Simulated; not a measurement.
**Thickness series of a CuAu/LiH/CuAu junction**

How fast does the current through CuAu/LiH/CuAu fall with each added layer? Both electrodes are CuAu L1_0(001); the barrier is LiH rock salt(001) (non-polar). In the first transport cell, after relaxation, the nearest pair of electrode and barrier is Cu–H at 2.75 Å, at a slant, at the lower face and Cu–H at 2.75 Å, at a slant, at the upper one. All share a net of side 2.857 Å, which strains the lower electrode by -0.7 % and the barrier by +0.8 %, against typed lattice constants near PBE's. The first steps treat the bulk electrodes alone.

Main program and level: unnamed code; PBE DFT, plane waves, PAW files, in the first sound run; inputs show where later runs differ.

**1. Set-up**

The structure is tetragonal, space group P4/mmm (No. 123). Conventional cell: a = 2.857 Å, b = 2.857 Å, c = 3.618 Å, α = 90.00°, β = 90.00°, γ = 90.00°. Cu has 8 Au at 2.71 Å and 4 Cu at 2.86 Å nearest. Nearest to Au lie 8 Cu at 2.71 Å and 4 Au at 2.86 Å. Farther neighbours are not listed.

As a file:

```cif
data_structure
_symmetry_space_group_name_H-M 'P 1'
_symmetry_Int_Tables_number 1
_cell_length_a 2.8570
_cell_length_b 2.8570
_cell_length_c 3.6183
_cell_angle_alpha 90.000
_cell_angle_beta 90.000
_cell_angle_gamma 90.000
_cell_volume 29.53
loop_
_atom_site_label
_atom_site_type_symbol
_atom_site_fract_x
_atom_site_fract_y
_atom_site_fract_z
_atom_site_occupancy
Cu1 Cu 0.00000 0.00000 0.00000 1
Au2 Au 0.50000 0.50000 0.50000 1
```

**2. Layer spacing of the electrode**

The electrode is held to the junction's net and relaxed along the normal; its spacing is used for the ideal lead layers.

Input file input.yaml:

```yaml
crystal:
  lattice:
    - [2.857, 0.0, 0.0]
    - [0.0, 2.857, 0.0]
    - [0.0, 0.0, 3.618322228]
  atoms:
    - { symbol: Cu, position: [0.0, 0.0, 0.0] }
    - { symbol: Au, position: [0.5, 0.5, 0.5] }
kpoints:
  mp_grid: { grid: [12, 12, 9] }
scf:
  occupations: { method: fermi_dirac, width: 0.1 }
  max_iter: 150
hamiltonian:
  xc: pbe
relax:
  f_tol: 0.01
  max_steps: 40
  cell: { fix: [a, b, angles] }
```

The run is started by

```sh
$ dft run input.yaml --threads 4 --pin off --max-ram 10240MiB --backend cpu --events-out ev --progress --plain --runs-dir out
```

Numbers of over 12 decimals in the logs are rounded to 6 here.

The program printed:

```text
Engine: dft, aarch64-unknown-linux-gnu
Pseudopotentials: kind: paw
Pseudopotential: Cu, paw, valence charge 19, recommended cutoff 420 eV (normal), Cu.paw
Pseudopotential: Au, paw, valence charge 19, recommended cutoff 420 eV (normal), Au.paw
Functional definition: PBE
  parameter kappa = 0.804
  parameter beta = 0.066725
  exchange = pbe_x(kappa = kappa, mu = beta*pi^2/3)
  correlation = pbe_c(beta = beta)
Crystal: 2 atoms, lattice volume = 29.534 Å³
Basis set: ecut = 420 eV, 577 PW (Γ), exchange–correlation on 40×40×50 points (8 copies of the dense FFT grid, shifted against one another)
Bands: 23, of which v1, the nominal top of the filled ones, is band 19 counted from 1 (18 counted from 0)
Symmetry: 16 space group operations
Space group: P4/mmm (ITA 123), of the structure as read, at distance tolerance 3.1e-5 Å
k-points: 140 of 1296
Non-local potential: Cu, projectors of the file, l = 0: 3, l = 1: 2, l = 2: 3, l = 3: 1
Non-local potential: Au, projectors of the file, l = 0: 3, l = 1: 2, l = 2: 2, l = 3: 1
PAW form: soft (Blöchl's): semilocal exchange-correlation on the pseudo side does not see the compensation charge
PAW one-centre angular grid: Cu, 590 points (default); XC on 64 Gauss nodes
PAW one-centre angular grid: Au, 590 points (default); XC on 64 Gauss nodes
Initial density: superposition of atomic densities (neutral atoms: chi_scale 0, normalization atom), corrected by the library's trained network
Initial wavefunctions: pseudopotential atomic-orbital guess
Functional: x = pbe(κ = 0.804, μ = 0.219515), c = pbe(β = 0.066725)
SCF iter   1: F=—  HF=-19774.612338 eV  |F-HF|=—  |Δ(HF+E_count)|=         —  Δρ=2.80e-3  dr2=2.15e-3  ethr=1.77e-3  ⟨swp⟩=5.0  Hψ=12083  notcnv=0
preconditioner: auto → Kerker (q_TF=auto, 2.845 Å⁻¹)  [metal: Δε(μ)=0.038 eV  Ē_g=10.573 eV  σ=0.100 eV  W_gap=0.09  n_scr=14 (ndim 8)  ℏωp=32.0 eV  f_vac=0.000  D(μ)=0.66/eV (n_scr^D=2)]
SCF iter   2: F=—  HF=-19774.612624 eV  |F-HF|=—  |Δ(HF+E_count)|=   2.86e-4  Δρ=1.04e-3  dr2=3.92e-4  ethr=5.65e-6  ⟨swp⟩=2.1  Hψ=6254  notcnv=0
SCF iter   3: F=—  HF=-19774.612642 eV  |F-HF|=—  |Δ(HF+E_count)|=   1.76e-5  Δρ=5.56e-4  dr2=1.31e-4  ethr=1.03e-6  ⟨swp⟩=1.6  Hψ=4002  notcnv=0
SCF iter   4: F=—  HF=-19774.612634 eV  |F-HF|=—  |Δ(HF+E_count)|=   8.29e-6  Δρ=1.69e-4  dr2=7.58e-6  ethr=3.45e-7  ⟨swp⟩=1.6  Hψ=3526  notcnv=0
SCF iter   5: F=—  HF=-19774.612632 eV  |F-HF|=—  |Δ(HF+E_count)|=   2.03e-6  Δρ=4.20e-5  dr2=7.22e-7  ethr=1.99e-8  ⟨swp⟩=2.1  Hψ=4645  notcnv=0
SCF iter   6: F=—  HF=-19774.612632 eV  |F-HF|=—  |Δ(HF+E_count)|=   1.89e-8  Δρ=1.39e-5  dr2=1.11e-7  ethr=2.63e-10  ⟨swp⟩=4.1  Hψ=11242  notcnv=0
SCF iter   7: F=-19774.612632 eV  HF=-19774.612632 eV  |F-HF|=3.97e-9  |Δ(HF+E_count)|=   1.37e-8  Δρ=5.63e-6  dr2=1.05e-8  ethr=2.63e-10  ⟨swp⟩=4.0  Hψ=10349  notcnv=0
SCF 1 converged in 7 iterations: F = -19774.612632 eV  dr2 = 1.05e-8
  greatest PAW one-centre occupation: 1.000 electrons in one spin orbital (limit 2), on the Au atom at site 1 (counted from 0), in its partial waves of l = 0
relax step   1: F+E_penalty+E_count = -19774.61263165 eV  Δ(F+E_penalty+E_count) = +0.000e0 eV  max|allowed force component| = 5.049e-29 eV/Å  Δτ_max = 0.0000 Å  P = +2.399 GPa  Ω = 29.534 Å³  fix = [a, b, alpha, beta, gamma]  reactions: a +2.583, b +2.583 GPa  (7 SCF iters, dr2 threshold 1.00e-7 eV, accepted)
Crystal: 2 atoms, lattice volume = 29.838 Å³
Basis set: ecut = 420 eV, 593 PW (Γ), exchange–correlation on 40×40×50 points (8 copies of the dense FFT grid, shifted against one another)
Initial density: handed on by an earlier stage of this run
Initial wavefunctions: those handed on with the density
iter 1 solved again at ethr=1.58e-6 eV; its pass at ethr=3.10e-3 eV (dr2=6.00e-4 eV) is discarded
SCF iter   1: F=—  HF=-19774.614912 eV  |F-HF|=—  |Δ(HF+E_count)|=         —  Δρ=1.39e-3  dr2=6.47e-4  ethr=1.58e-6  ⟨swp⟩=2.0  Hψ=17178  notcnv=0
preconditioner: auto → Kerker (q_TF=auto, 2.840 Å⁻¹)  [metal: Δε(μ)=0.015 eV  Ē_g=10.497 eV  σ=0.100 eV  W_gap=0.04  n_scr=14 (ndim 8)  ℏωp=31.9 eV  f_vac=0.000  D(μ)=0.66/eV (n_scr^D=2)]
SCF iter   2: F=—  HF=-19774.614788 eV  |F-HF|=—  |Δ(HF+E_count)|=   1.24e-4  Δρ=7.36e-4  dr2=2.13e-4  ethr=1.58e-6  ⟨swp⟩=1.0  Hψ=3226  notcnv=0
SCF iter   3: F=—  HF=-19774.614736 eV  |F-HF|=—  |Δ(HF+E_count)|=   5.21e-5  Δρ=3.37e-4  dr2=1.98e-5  ethr=5.60e-7  ⟨swp⟩=2.4  Hψ=4552  notcnv=0
SCF iter   4: F=—  HF=-19774.614725 eV  |F-HF|=—  |Δ(HF+E_count)|=   1.12e-5  Δρ=1.09e-4  dr2=3.56e-6  ethr=5.22e-8  ⟨swp⟩=2.2  Hψ=5257  notcnv=0
SCF iter   5: F=—  HF=-19774.614724 eV  |F-HF|=—  |Δ(HF+E_count)|=   3.12e-7  Δρ=3.13e-5  dr2=3.66e-7  ethr=9.37e-9  ⟨swp⟩=1.0  Hψ=3222  notcnv=0
SCF iter   6: F=-19774.614724 eV  HF=-19774.614724 eV  |F-HF|=1.37e-8  |Δ(HF+E_count)|=   2.30e-8  Δρ=5.70e-6  dr2=1.43e-8  ethr=5.26e-10  ⟨swp⟩=4.0  Hψ=10458  notcnv=0
SCF 2 converged in 6 iterations: F = -19774.614724 eV  dr2 = 1.43e-8
relax step   2: F+E_penalty+E_count = -19774.61472429 eV  Δ(F+E_penalty+E_count) = -2.093e-3 eV  max|allowed force component| = 5.128e-29 eV/Å  Δτ_max = 0.0000 Å  P = +0.899 GPa  Ω = 29.838 Å³  energy of the carried Pulay correction = -1.665e-4 eV  fix = [a, b, alpha, beta, gamma]  reactions: a +1.164, b +1.164 GPa  (6 SCF iters, dr2 threshold 2.00e-7 eV, accepted)
Crystal: 2 atoms, lattice volume = 29.905 Å³
iter 1 solved again at ethr=9.63e-8 eV; its pass at ethr=3.10e-3 eV (dr2=3.66e-5 eV) is discarded
SCF iter   1: F=—  HF=-19774.614775 eV  |F-HF|=—  |Δ(HF+E_count)|=         —  Δρ=3.08e-4  dr2=3.24e-5  ethr=9.63e-8  ⟨swp⟩=2.9  Hψ=15494  notcnv=0
preconditioner: auto → Kerker (q_TF=auto, 2.839 Å⁻¹)  [metal: Δε(μ)=0.040 eV  Ē_g=10.469 eV  σ=0.100 eV  W_gap=0.10  n_scr=14 (ndim 8)  ℏωp=31.8 eV  f_vac=0.000  D(μ)=0.67/eV (n_scr^D=2)]
SCF iter   2: F=—  HF=-19774.614771 eV  |F-HF|=—  |Δ(HF+E_count)|=   3.49e-6  Δρ=1.60e-4  dr2=1.03e-5  ethr=8.52e-8  ⟨swp⟩=1.0  Hψ=3229  notcnv=0
SCF iter   3: F=—  HF=-19774.614769 eV  |F-HF|=—  |Δ(HF+E_count)|=   2.58e-6  Δρ=9.03e-5  dr2=1.47e-6  ethr=2.70e-8  ⟨swp⟩=2.6  Hψ=4623  notcnv=0
iter 4 did not close the SCF: its close was put off for the readings that it lacked (scf_convergence_deferred on its scf_iter line)
SCF iter   4: F=-19774.614768 eV  HF=-19774.614768 eV  |F-HF|=9.88e-8  |Δ(HF+E_count)|=   4.70e-7  Δρ=2.25e-5  dr2=1.85e-7  ethr=3.88e-9  ⟨swp⟩=2.1  Hψ=4987  notcnv=0
iter 5 did not close the SCF: its close was put off for the readings that it lacked (scf_convergence_deferred on its scf_iter line)
SCF iter   5: F=-19774.614768 eV  HF=-19774.614768 eV  |F-HF|=2.17e-8  |Δ(HF+E_count)|=   1.38e-8  Δρ=9.62e-6  dr2=2.83e-8  ethr=4.88e-10  ⟨swp⟩=1.1  Hψ=3292  notcnv=0
SCF iter   6: F=-19774.614768 eV  HF=-19774.614768 eV  |F-HF|=1.51e-9  |Δ(HF+E_count)|=   2.91e-9  Δρ=1.45e-6  dr2=1.02e-9  ethr=7.44e-11  ⟨swp⟩=1.8  Hψ=9960  notcnv=0
SCF 3 converged in 6 iterations: F = -19774.614768 eV  dr2 = 1.02e-9
relax step   3: F+E_penalty+E_count = -19774.61476828 eV  Δ(F+E_penalty+E_count) = -4.400e-5 eV  max|allowed force component| = 1.962e-29 eV/Å  Δτ_max = 0.0000 Å  P = +0.578 GPa  Ω = 29.905 Å³  energy of the carried Pulay correction = -2.033e-4 eV  fix = [a, b, alpha, beta, gamma]  reactions: a +0.861, b +0.861 GPa  (6 SCF iters, dr2 threshold 2.00e-7 eV, accepted)
Initial wavefunctions: pseudopotential atomic-orbital guess (no wavefunctions were taken with the density)
iter 1 solved again at ethr=7.09e-9 eV; its pass at ethr=3.10e-3 eV (dr2=2.69e-6 eV) is discarded
SCF iter   1: F=—  HF=-19774.614854 eV  |F-HF|=—  |Δ(HF+E_count)|=         —  Δρ=3.36e-4  dr2=7.56e-7  ethr=7.09e-9  ⟨swp⟩=3.0  Hψ=21356  notcnv=0
preconditioner: auto → Kerker (q_TF=auto, 2.839 Å⁻¹)  [metal: Δε(μ)=0.041 eV  Ē_g=10.467 eV  σ=0.100 eV  W_gap=0.10  n_scr=14 (ndim 8)  ℏωp=31.8 eV  f_vac=0.000  D(μ)=0.67/eV (n_scr^D=2)]
SCF iter   2: F=—  HF=-19774.614936 eV  |F-HF|=—  |Δ(HF+E_count)|=   8.14e-5  Δρ=1.72e-4  dr2=2.49e-7  ethr=1.99e-9  ⟨swp⟩=1.0  Hψ=3220  notcnv=0
SCF iter   3: F=—  HF=-19774.614964 eV  |F-HF|=—  |Δ(HF+E_count)|=   2.82e-5  Δρ=1.56e-5  dr2=1.44e-8  ethr=6.56e-10  ⟨swp⟩=1.5  Hψ=3919  notcnv=0
SCF iter   4: F=—  HF=-19774.614964 eV  |F-HF|=—  |Δ(HF+E_count)|=   1.20e-7  Δρ=2.28e-6  dr2=8.11e-10  ethr=3.78e-11  ⟨swp⟩=2.0  Hψ=5875  notcnv=0
SCF iter   5: F=—  HF=-19774.614964 eV  |F-HF|=—  |Δ(HF+E_count)|=   1.92e-9  Δρ=8.17e-7  dr2=4.86e-11  ethr=2.13e-12  ⟨swp⟩=2.0  Hψ=4423  notcnv=0
SCF iter   6: F=-19774.614964 eV  HF=-19774.614964 eV  |F-HF|=3.64e-12  |Δ(HF+E_count)|=  2.87e-10  Δρ=1.45e-7  dr2=4.59e-12  ethr=1.00e-12  ⟨swp⟩=5.0  Hψ=13332  notcnv=0
SCF 4 converged in 6 iterations: F = -19774.614964 eV  dr2 = 4.59e-12
relax step   4: F+E_penalty+E_count = -19774.61496386 eV  Δ(F+E_penalty+E_count) = -1.956e-4 eV  max|allowed force component| = 4.506e-29 eV/Å  Δτ_max = 0.0000 Å  P = +0.571 GPa  Ω = 29.905 Å³  fix = [a, b, alpha, beta, gamma]  reactions: a +0.855, b +0.855 GPa  stress off target by 3.13e-3 GPa on what of the cell is left free  SCF on the basis re-selected at this cell (its energy is not comparable with the rows above)  (6 SCF iters)
basis re-selected at this cell: Δ(F+E_penalty+E_count) = -1.956e-4 eV, ΔP = -0.008 GPa vs the last step (what re-selecting the basis moved, of the pressure what is left beyond the Pulay correction that the steps carried, after the strain that the cell walked since its last selection, with what the two solves' SCF thresholds leave and, on support functions, any second-order correction that the steps lacked; it is no m [...]
SCF converged after 6 iterations
Free energy (F): -19774.614964 eV
Harris-Foulkes:  -19774.614964 eV  (|F-HF|=3.64e-12)
Internal energy: -19774.593633 eV  (E = F + TS)
E sigma→0 (E₀):  -19774.604298 eV
Entropy (-TS):   -0.021331 eV (-10.666 meV/atom)
Fermi energy:    18.281265 eV
--- Per-component energies (eV) ---
  E_band       = -578.907969
  E_kinetic    = 903.766791
  E_local      = -5984.717559  (includes V_loc(G=0)·N_el)
  E_nonlocal   = 468.464007
  E_hartree    = 2622.523873
  E_xc         = -316.964286
  E_vxc        = -390.012844  (∫ρ·V_xc dr)
  E_paw        = -11373.782608  (= ΣΔE_a)
  E_vpaw       = -821.457802  (= ΣTr[D̂ρ^β])
  E_aug_tail   = 0.001720  (compensation charges beyond the density's cutoff)
  E_ewald      = -6093.885570
  E_smearing   = -0.021331  (= −TS)
  E_closure    = -0.000000  (closes the sum)
  Σ components = -19774.614964   (vs F -19774.614964, Δ=0.00e0)
--- Forces (eV/Å), atoms counted from 1 ---
  atom   1  Cu    -0.00000000    -0.00000000     0.00000000
  atom   2  Au     0.00000000    -0.00000000     0.00000000
  max |Σ_I F_I| component: 8.66e-29 eV/Å
--- Stress (GPa, compression-positive) ---
        0.854648       0.000000       0.000000
        0.000000       0.854648       0.000000
        0.000000       0.000000       0.003134
  P = ⅓ Tr σ = 0.5708 GPa (5.708 kbar)
--- Relaxed structure (3 steps of the walk, 3 accepted, 1 SCFs on fresh bases) ---
  F+E_penalty+E_count = -19774.61496386 eV   max|allowed force component| = 4.506e-29 eV/Å   (the final SCF, on the basis selected at the relaxed cell)
  cell:  # Å, volume = 29.9054 Å³
    - [2.857, 0.0, 0.0]
    - [0.0, 2.857, 0.0]
    - [0.0, 0.0, 3.663775]
  atoms:
    - { symbol: Cu, position: [0, 0, 0.0] }
    - { symbol: Au, position: [0.5, 0.5, 0.500000] }
```

It took 5.6 s on 4 threads of Arm Neoverse V1, shared host; peak memory 0.4 GiB; 19 s of CPU time.

Step by step:

| step | energy less that of the first step (eV) | largest force component (eV/Å) | pressure (GPa) | volume (Å³) |
| --- | --- | --- | --- | --- |
| 1 | 0.0000 | 0.0000 | 2.40 | 29.53 |
| 2 | -0.0021 | 0.0000 | 0.90 | 29.84 |
| 3 | -0.0021 | 0.0000 | 0.58 | 29.91 |
| 4* | -0.0023 | 0.0000 | 0.57 | 29.91 |

Relaxation steps marked * repeat the geometry before them on a plane-wave basis chosen anew for their cell, so energy and pressure can jump there.

The run keeps the 16 symmetry operations that it works with, so distortions that break them were not tested.

| conventional cell, symmetrised | before | after | change |
| --- | --- | --- | --- |
| a (Å) | 2.857 | 2.857 | +0.0 % |
| b (Å) | 2.857 | 2.857 | +0.0 % |
| c (Å) | 3.618 | 3.664 | +1.3 % |
| volume (Å³/atom) | 14.77 | 14.95 | +1.3 % |

Final coordinates:

```xyz
2
Lattice="2.8570 0.0000 0.0000 0.0000 2.8570 0.0000 0.0000 0.0000 3.6638" Properties=species:S:1:pos:R:3 pbc="T T T"
Cu    0.0000    0.0000    0.0000
Au    1.4285    1.4285    1.8319
```

This step gave:

- free energy: -19774.6150 eV
- Fermi energy: 18.28 eV
- pressure: 0.5708 GPa

The cell grew by 1.3 % in volume.

(Part 1 of 6 ends here.)

[Logs are printed without paths, hosts, clocks, repeated set-up lines and the standing remarks that a program may print on its own settings, such as how far it seeks lower states.]

[Hosts, paths, dates, database ids (printed as entryN), source tags and the programs' standing remarks are cut or masked in the printed files.]
